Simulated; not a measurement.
# Dielectric response of Li2Se (111) films, part 4 of 5

Aim: the electronic and static ε of antifluorite Li2Se (111) from films of several thicknesses in a field.

Plane-wave DFT, PBE, built-in PAW (set soft_1); PAW set soft_1 (the session's first sound run).

So far. Step 14 (Field on, atoms free, 9 atoms, units 3, field -0.05 V/Å): The dipole is -0.0438 e·Å, and the gap on the mesh 3.209 eV. Step 15 (Response with the atoms relaxed, 9 atoms, units 3): The induced dipole is that of a conductor 10.16 Å thick.

## Step 16: Relaxation, 15 atoms, units 5

This step: plane-wave DFT, PBE, built-in PAW (set soft_1); PAW set soft_1.

System of this step: Li2Se (111), 5 units. The cell holds 15 atoms: 10 Li and 5 Se. Its edges and angles: a = 4.243 Å, b = 4.243 Å, c = 33.588 Å, α = 90.0°, β = 90.0°, γ = 120.0°. It derives from Li2Se (antifluorite Li2Se). Vacuum lies along c.

The next thickness, treated alike, so that differences show the interior and the faces cancel.

File input.yaml:

```yaml
crystal:
  lattice:
    - [4.24264069, 0.0, 0.0]
    - [-2.12132034, 3.67423461, 0.0]
    - [0.0, 0.0, 33.5884572681]
  atoms:
    - { symbol: Li, position: [0.66666667, 0.33333333, 0.2679491924] }
    - { symbol: Se, position: [0.33333333, 0.66666667, 0.2937326155] }
    - { symbol: Li, position: [0.0, 0.0, 0.3195160386] }
    - { symbol: Li, position: [0.33333333, 0.66666667, 0.3710828847] }
    - { symbol: Se, position: [0.0, 0.0, 0.3968663077] }
    - { symbol: Li, position: [0.66666667, 0.33333333, 0.4226497308] }
    - { symbol: Li, position: [0.0, 0.0, 0.4742165769] }
    - { symbol: Se, position: [0.66666667, 0.33333333, 0.5] }
    - { symbol: Li, position: [0.33333333, 0.66666667, 0.5257834231] }
    - { symbol: Li, position: [0.66666667, 0.33333333, 0.5773502692] }
    - { symbol: Se, position: [0.33333333, 0.66666667, 0.6031336923] }
    - { symbol: Li, position: [0.0, 0.0, 0.6289171153] }
    - { symbol: Li, position: [0.33333333, 0.66666667, 0.6804839614] }
    - { symbol: Se, position: [0.0, 0.0, 0.7062673845] }
    - { symbol: Li, position: [0.66666667, 0.33333333, 0.7320508076] }
kpoints:
  mp_grid: { grid: [6, 6, 1] }
hamiltonian:
  xc: pbe
  pseudopotentials: { kind: paw, paw: { folder: soft_1 } }
scf:
  occupations: { method: fixed }
  convergence: { dr2_threshold: 1.0e-09 }
efield:
  axis: 3
  dipole_correction: true
  ramp_position: 0.97
  ramp_width: 0.06
relax:
  f_tol: 0.003
  max_steps: 100
output:
  eigenvalues: true
  dos: { projected: true, e_range: [-7, 7] }
  write_potential: true
  write_density: true
  volumetric_format: npy
checkpoint:
  write: rel5.run
  compress: false
  write_wavefunctions: false
```

The run is started by

```
> dft run input.yaml --threads 4 --pin off --max-ram 8192MiB --backend cpu --events-out ev --progress --plain --runs-dir out
```

Numbers of over 12 decimals in the logs are rounded to 6 here.

Output:

```text
[...]
Crystal: 15 atoms, lattice volume = 523.592 Å³
Basis set: ecut = 420 eV, 10175 PW (Γ), exchange–correlation on 60×60×450 points (8 copies of the dense FFT grid, shifted against one another)
Bands: 70, of which v1, the nominal top of the filled ones, is band 55 counted from 1 (54 counted from 0)
Symmetry: 6 space group operations
[...]
- { symbol: Li, position: [0.666667, 0.333333, 0.577497] }
    - { symbol: Se, position: [0.333333, 0.666667, 0.603251] }
    - { symbol: Li, position: [6.185537938768322e-19, 2.0618459839092672e-19, 0.629621] }
    - { symbol: Li, position: [0.333333, 0.666667, 0.680107] }
    - { symbol: Se, position: [1.1443591587453496e-18, 3.814530537143102e-19, 0.707569] }
    - { symbol: Li, position: [0.666667, 0.333333, 0.726615] }
[key lines of the parts left out:]
SCF converged after 8 iterations
Free energy (F): -29410.825107 eV
Fermi energy:    -0.558265 eV
Dipole field:    D = 0.000000 V/Å  (p = 0.000000 e·Å, saw-weighted, corrected)
Work function:   Φ+ = 4.5783 eV   Φ− = 4.5782 eV
```

Wall time 88 s (4 threads of Arm Neoverse N1, shared host); peak memory 1.1 GiB; 5.8 min of CPU time.

Relaxation path:

```
step  energy less that of the first step (eV)  largest force component (eV/Å)
   1                                   0.0000                          0.3978
   2                                  -0.0713                          0.1356
   3                                  -0.0789                          0.0182
   4                                  -0.0791                          0.0113
   5                                  -0.0792                          0.0008
```

The run keeps the 6 symmetry operations that it works with, so distortions that break them were not tested.

The atoms that moved most (Å):

```
atom     dx     dy      dz  length
 Li1  0.000  0.000   0.183   0.183
Li15  0.000  0.000  -0.183   0.183
Se14  0.000  0.000   0.044   0.044
 Se2  0.000  0.000  -0.044   0.044
Li12  0.000  0.000   0.024   0.024
 Li4  0.000  0.000  -0.024   0.024
 Li3  0.000  0.000   0.013   0.013
Li13  0.000  0.000  -0.013   0.013
```

Final coordinates:

```cif
data_structure
_symmetry_space_group_name_H-M 'P 1'
_symmetry_Int_Tables_number 1
_cell_length_a 4.2426
_cell_length_b 4.2426
_cell_length_c 33.5885
_cell_angle_alpha 90.000
_cell_angle_beta 90.000
_cell_angle_gamma 120.000
_cell_volume 523.59
loop_
_atom_site_label
_atom_site_type_symbol
_atom_site_fract_x
_atom_site_fract_y
_atom_site_fract_z
_atom_site_occupancy
Li1 Li 0.66667 0.33333 0.27339 1
Se2 Se 0.33333 0.66667 0.29243 1
Li3 Li 0.00000 0.00000 0.31989 1
Li4 Li 0.33333 0.66667 0.37038 1
Se5 Se 0.00000 0.00000 0.39675 1
Li6 Li 0.66667 0.33333 0.42250 1
Li7 Li 0.00000 0.00000 0.47418 1
Se8 Se 0.66667 0.33333 0.50000 1
Li9 Li 0.33333 0.66667 0.52582 1
Li10 Li 0.66667 0.33333 0.57750 1
Se11 Se 0.33333 0.66667 0.60325 1
Li12 Li 0.00000 0.00000 0.62962 1
Li13 Li 0.33333 0.66667 0.68011 1
Se14 Se 0.00000 0.00000 0.70757 1
Li15 Li 0.66667 0.33333 0.72661 1
```

Running mean over 3.464 Å of the planar mean; the ramp of the sawtooth is left out. The electron's electrostatic potential energy less the highest filled level by z:

```
z (Å)  electron's electrostatic potential energy less the highest filled level (eV)
    4                                                                          4.58
    5                                                                          4.58
    6                                                                          4.55
    7                                                                          4.26
    8                                                                          2.47
    9                                                                         0.719
   10                                                                       -0.0400
   11                                                                        -0.177
   12                                                                        0.0208
   13                                                                        0.0189
   14                                                                        0.0506
   15                                                                        0.0382
   16                                                                        0.0342
   17                                                                        0.0288
   18                                                                        0.0366
   19                                                                        0.0485
   20                                                                        0.0358
   21                                                                        0.0122
   22                                                                       -0.0254
   23                                                                        -0.203
   24                                                                         0.112
   25                                                                          1.46
   26                                                                          3.29
   27                                                                          4.47
   28                                                                          4.57
   29                                                                          4.58
   30                                                                          4.58
```

The relaxation took 5 steps and lowered the energy by 0.079 eV; the largest force on the free atoms ends at 8.0e-4 eV/Å.

The gap is 3.17 eV, with the valence edge 4.58 eV and the conduction edge 1.41 eV under the upper vacuum level.

## Step 17: Single point, 15 atoms, units 5, field 0.05 V/Å

File input.yaml:

```yaml
crystal:
  lattice:
    - [4.2426406861, -2.9e-09, 0.0]
    - [-2.1213203406, 3.6742346148, 0.0]
    - [0.0, 0.0, 33.5884572681]
  atoms:
    - { symbol: Li, position: [0.6666666667, 0.3333333333, 0.2733850645] }
    - { symbol: Se, position: [0.3333333333, 0.6666666667, 0.2924306535] }
    - { symbol: Li, position: [0.0, 0.0, 0.3198931457] }
    - { symbol: Li, position: [0.3333333333, 0.6666666667, 0.3703791429] }
    - { symbol: Se, position: [0.0, 0.0, 0.3967485599] }
    - { symbol: Li, position: [0.6666666667, 0.3333333333, 0.4225032697] }
    - { symbol: Li, position: [0.0, 0.0, 0.4741812539] }
    - { symbol: Se, position: [0.6666666667, 0.3333333333, 0.4999999999] }
    - { symbol: Li, position: [0.3333333333, 0.6666666667, 0.5258187461] }
    - { symbol: Li, position: [0.6666666667, 0.3333333333, 0.5774967302] }
    - { symbol: Se, position: [0.3333333333, 0.6666666667, 0.6032514399] }
    - { symbol: Li, position: [0.0, 0.0, 0.6296208573] }
    - { symbol: Li, position: [0.3333333333, 0.6666666667, 0.6801068543] }
    - { symbol: Se, position: [0.0, 0.0, 0.7075693465] }
    - { symbol: Li, position: [0.6666666667, 0.3333333333, 0.7266149357] }
kpoints:
  mp_grid: { grid: [6, 6, 1] }
hamiltonian:
  xc: pbe
  pseudopotentials: { kind: paw, paw: { folder: soft_1 } }
scf:
  occupations: { method: fixed }
  convergence: { dr2_threshold: 1.0e-10 }
efield:
  axis: 3
  dipole_correction: true
  ramp_position: 0.97
  ramp_width: 0.06
  amplitude: 0.05
output:
  write_potential: true
  write_density: true
  volumetric_format: npy
```

Output:

```text
[...]
Crystal: 15 atoms, lattice volume = 523.592 Å³
Basis set: ecut = 420 eV, 10175 PW (Γ)
Bands: 70, of which v1, the nominal top of the filled ones, is band 55 counted from 1 (54 counted from 0)
Symmetry: 6 space group operations
k-points: 7 of 36 (time reversal used)
[...]
k-point 0: bands = [... 51 lower, -0.6744, -0.6744, -0.5448, -0.5448, 2.6060, 2.8637, 3.4190, 3.8000, ... 11 higher]
  k-point 1: bands = [... 51 lower, -1.0326, -0.8521, -0.7858, -0.6874, 3.0215, 3.2777, 3.8123, 4.0939, ... 11 higher]
  k-point 2: bands = [... 51 lower, -1.2100, -1.1834, -0.9782, -0.9563, 3.1155, 3.4287, 3.7844, 4.0376, ... 11 higher]
  k-point 6: bands = [... 51 lower, -1.6125, -1.5841, -1.3784, -1.2337, 3.9168, 4.1508, 4.3281, 4.3473, ... 11 higher]
[key lines of the parts left out:]
SCF converged after 13 iterations
Free energy (F): -29410.826721 eV
Fermi energy:    -0.544818 eV
Dipole field:    D = 0.020746 V/Å  (p = 0.060029 e·Å, saw-weighted, corrected)
```

Wall time 19 s (4 threads); peak memory 1 GiB; 73 s of CPU time.

The dipole is 0.0600 e·Å, and the gap on the mesh 3.151 eV.

## Step 18: Single point, 15 atoms, units 5, field -0.05 V/Å

input.yaml, as its differences from that of step 17:

```diff
@@ -34,3 +34,3 @@
   ramp_width: 0.06
-  amplitude: 0.05
+  amplitude: -0.05
 output:
```

Output:

```text
[...]
Crystal: 15 atoms, lattice volume = 523.592 Å³
Basis set: ecut = 420 eV, 10175 PW (Γ)
Bands: 70, of which v1, the nominal top of the filled ones, is band 55 counted from 1 (54 counted from 0)
Symmetry: 6 space group operations
k-points: 7 of 36 (time reversal used)
[...]
k-point 0: bands = [... 51 lower, -0.6744, -0.6744, -0.5448, -0.5448, 2.6060, 2.8637, 3.4190, 3.8000, ... 11 higher]
  k-point 1: bands = [... 51 lower, -1.0326, -0.8521, -0.7858, -0.6874, 3.0215, 3.2777, 3.8123, 4.0939, ... 11 higher]
  k-point 2: bands = [... 51 lower, -1.2100, -1.1834, -0.9782, -0.9563, 3.1155, 3.4287, 3.7844, 4.0376, ... 11 higher]
  k-point 6: bands = [... 51 lower, -1.6125, -1.5841, -1.3784, -1.2337, 3.9168, 4.1508, 4.3281, 4.3473, ... 11 higher]
[key lines of the parts left out:]
SCF converged after 13 iterations
Free energy (F): -29410.826721 eV
Fermi energy:    -0.544818 eV
Dipole field:    D = -0.020746 V/Å  (p = -0.060029 e·Å, saw-weighted, corrected)
```

Elapsed: 19 s, on 4 threads; peak memory 1.1 GiB; 73 s of CPU time.

The dipole is -0.0600 e·Å, and the gap on the mesh 3.151 eV.

## Step 19: Response with the atoms held, 15 atoms, units 5

This step: plane-wave DFT, PBE, built-in PAW (set soft_1); response to a field along the normal, atoms held; PAW set soft_1.

Local field over the applied field, running mean. From the potentials at -0.05 and 0.05 V/Å; running mean over 3.464 Å, taken twice. Table of local field over applied field by z:

```
z (Å)  local field over applied field
    5                           0.979
    6                           0.915
    7                           0.777
    8                           0.580
    9                           0.390
   10                           0.267
   11                           0.221
   12                           0.220
   13                           0.225
   14                           0.228
   15                           0.230
   16                           0.230
   17                           0.230
   18                           0.230
   19                           0.229
   20                           0.227
   21                           0.224
   22                           0.218
   23                           0.231
   24                           0.308
   25                           0.462
   26                           0.665
   27                           0.843
   28                           0.950
   29                           0.989
```

The induced dipole is that of a conductor 13.94 Å thick.

## Step 20: Relaxing in the field, 15 atoms, units 5, field 0.05 V/Å

This step: plane-wave DFT, PBE, built-in PAW (set soft_1); PAW set soft_1.

The same pair of relaxations in the field for this thickness.

input.yaml, as its differences from that of step 18:

```diff
@@ -34,3 +34,6 @@
   ramp_width: 0.06
-  amplitude: -0.05
+  amplitude: 0.05
+relax:
+  f_tol: 0.0006
+  max_steps: 70
 output:
```

Output:

```text
[...]
Crystal: 15 atoms, lattice volume = 523.592 Å³
Basis set: ecut = 420 eV, 10175 PW (Γ), exchange–correlation on 60×60×450 points (8 copies of the dense FFT grid, shifted against one another)
Bands: 70, of which v1, the nominal top of the filled ones, is band 55 counted from 1 (54 counted from 0)
Symmetry: 6 space group operations
k-points: 7 of 36 (time reversal used)
[...]
- { symbol: Se, position: [0.666667, 0.333333, 0.499914] }
    - { symbol: Li, position: [0.333333, 0.666667, 0.525840] }
    - { symbol: Li, position: [0.666667, 0.333333, 0.577515] }
    - { symbol: Se, position: [0.333333, 0.666667, 0.603159] }
    - { symbol: Li, position: [0, 0, 0.629634] }
    - { symbol: Li, position: [0.333333, 0.666667, 0.680107] }
    - { symbol: Se, position: [0, 0, 0.707456] }
    - { symbol: Li, position: [0.666667, 0.333333, 0.726740] }
[key lines of the parts left out:]
SCF converged after 7 iterations
Free energy (F): -29410.826858 eV
Fermi energy:    -0.554867 eV
Dipole field:    D = 0.024198 V/Å  (p = 0.070017 e·Å, saw-weighted, corrected)
```

Elapsed: 35 s, on 4 threads; peak memory 1.1 GiB; 2.2 min of CPU time.

The relaxation took 3 steps and lowered the energy by 2.5e-4 eV; the largest force on the free atoms ends at 2.4e-4 eV/Å.

The dipole is 0.0700 e·Å, and the gap on the mesh 3.165 eV.

## Step 21: Relaxing in the field, 15 atoms, units 5, field -0.05 V/Å

The opposite sign, again from the field-free geometry; the difference of the two cancels what relaxes without a field.

input.yaml, as its differences from that of step 20:

```diff
@@ -34,3 +34,3 @@
   ramp_width: 0.06
-  amplitude: 0.05
+  amplitude: -0.05
 relax:
```

Output:

```text
[...]
Crystal: 15 atoms, lattice volume = 523.592 Å³
Basis set: ecut = 420 eV, 10175 PW (Γ), exchange–correlation on 60×60×450 points (8 copies of the dense FFT grid, shifted against one another)
Bands: 70, of which v1, the nominal top of the filled ones, is band 55 counted from 1 (54 counted from 0)
Symmetry: 6 space group operations
k-points: 7 of 36 (time reversal used)
[...]
- { symbol: Se, position: [0.666667, 0.333333, 0.500086] }
    - { symbol: Li, position: [0.333333, 0.666667, 0.525792] }
    - { symbol: Li, position: [0.666667, 0.333333, 0.577467] }
    - { symbol: Se, position: [0.333333, 0.666667, 0.603329] }
    - { symbol: Li, position: [0, 0, 0.629602] }
    - { symbol: Li, position: [0.333333, 0.666667, 0.680070] }
    - { symbol: Se, position: [0, 0, 0.707659] }
    - { symbol: Li, position: [0.666667, 0.333333, 0.726447] }
[key lines of the parts left out:]
SCF converged after 7 iterations
Free energy (F): -29410.826858 eV
Fermi energy:    -0.554867 eV
Dipole field:    D = -0.024198 V/Å  (p = -0.070017 e·Å, saw-weighted, corrected)
```

Run time: 35 s. Hardware: 4 threads; peak memory 1.1 GiB; 2.2 min of CPU time.

The relaxation took 3 steps and lowered the energy by 2.5e-4 eV; the largest force on the free atoms ends at 2.4e-4 eV/Å.

The dipole is -0.0700 e·Å, and the gap on the mesh 3.165 eV.

## Step 22: Response with the atoms relaxed, 15 atoms, units 5

This step: plane-wave DFT, PBE, built-in PAW (set soft_1); response to a field along the normal, atoms relaxed; PAW set soft_1.

Local field over the applied field, running mean. From the potentials at -0.05 and 0.05 V/Å; running mean over 3.464 Å, taken twice. Table of local field over applied field by z:

z (Å), local field over applied field and a bar from the least value:
```
        5      0.981 ##############################
        6      0.886 ##########################
        7      0.694 ####################
        8      0.465 ############
        9      0.221 ####
       10      0.147 #
       11      0.104 
       12      0.125 #
       13      0.141 #
       14      0.122 #
       15      0.121 #
       16      0.119 #
       17      0.120 #
       18      0.120 #
       19      0.122 #
       20      0.124 #
       21      0.146 #
       22      0.113 
       23      0.119 
       24      0.160 ##
       25      0.314 #######
       26      0.570 ################
       27      0.775 #######################
       28      0.945 ############################
       29      0.991 ##############################
```

The induced dipole is that of a conductor 16.26 Å thick.

## Step 23: Electronic ε from the series

This step: plane-wave DFT, PBE, built-in PAW (set soft_1); permittivity from the thickness series, atoms held; PAW set soft_1.

Each added layer adds t(1 − 1/ε) to the dipole term, so the slope against thickness gives ε without a choice of where the film ends.

Numbers from this step:

* slope: 0.7705
* intercept of the fit: 2.208 Å
* ε of the interior: 4.357

Equivalent conductor thickness against distance between the outer atoms:

```
distance between the outer atoms (Å)  equivalent conductor thickness (Å)
                                4.81                                5.91
                                8.28                                8.59
                               15.22                                13.9
```

By hand, from the thinnest and the thickest film: slope = (13.936 − 5.911) / (15.223 − 4.809) = 0.771, so ε = 1/(1 − 0.771) = 4.36.

## Step 24: Static ε from the series

This step: plane-wave DFT, PBE, built-in PAW (set soft_1); permittivity from the thickness series, atoms relaxed; PAW set soft_1.

The same fit for the relaxed films. The nearer its slope lies to 1, the more ε hangs on small errors.

This step gave:

```
slope                : 0.8788
intercept of the fit : 2.879 Å
ε of the interior    : 8.249
```

The equivalent conductor thickness by distance between the outer atoms:

```
distance between the outer atoms (Å)  equivalent conductor thickness (Å)
                                4.81                                7.10
                                8.28                                10.2
                               15.22                                16.3
```

By hand, from the thinnest and the thickest film: slope = (16.255 − 7.104) / (15.222 − 4.808) = 0.879, so ε = 1/(1 − 0.879) = 8.25. One nm of such a film has the capacitance of 3.9/8.25 = 0.47 nm of SiO₂ (its equivalent oxide thickness).

[end of part 4 of 5]

[Logs are printed without paths, hosts, clocks, repeated set-up lines and the standing remarks that a program may print on its own settings, such as how far it seeks lower states.]

[Hosts, paths, dates, database ids (printed as entryN), source tags and the programs' standing remarks are cut or masked in the printed files.]

[Maps of the electrostatic potential energy from the program leave out the sawtooth potential of an applied field or a dipole correction, so their vacuum need not be flat; planar profiles and work functions include it.]
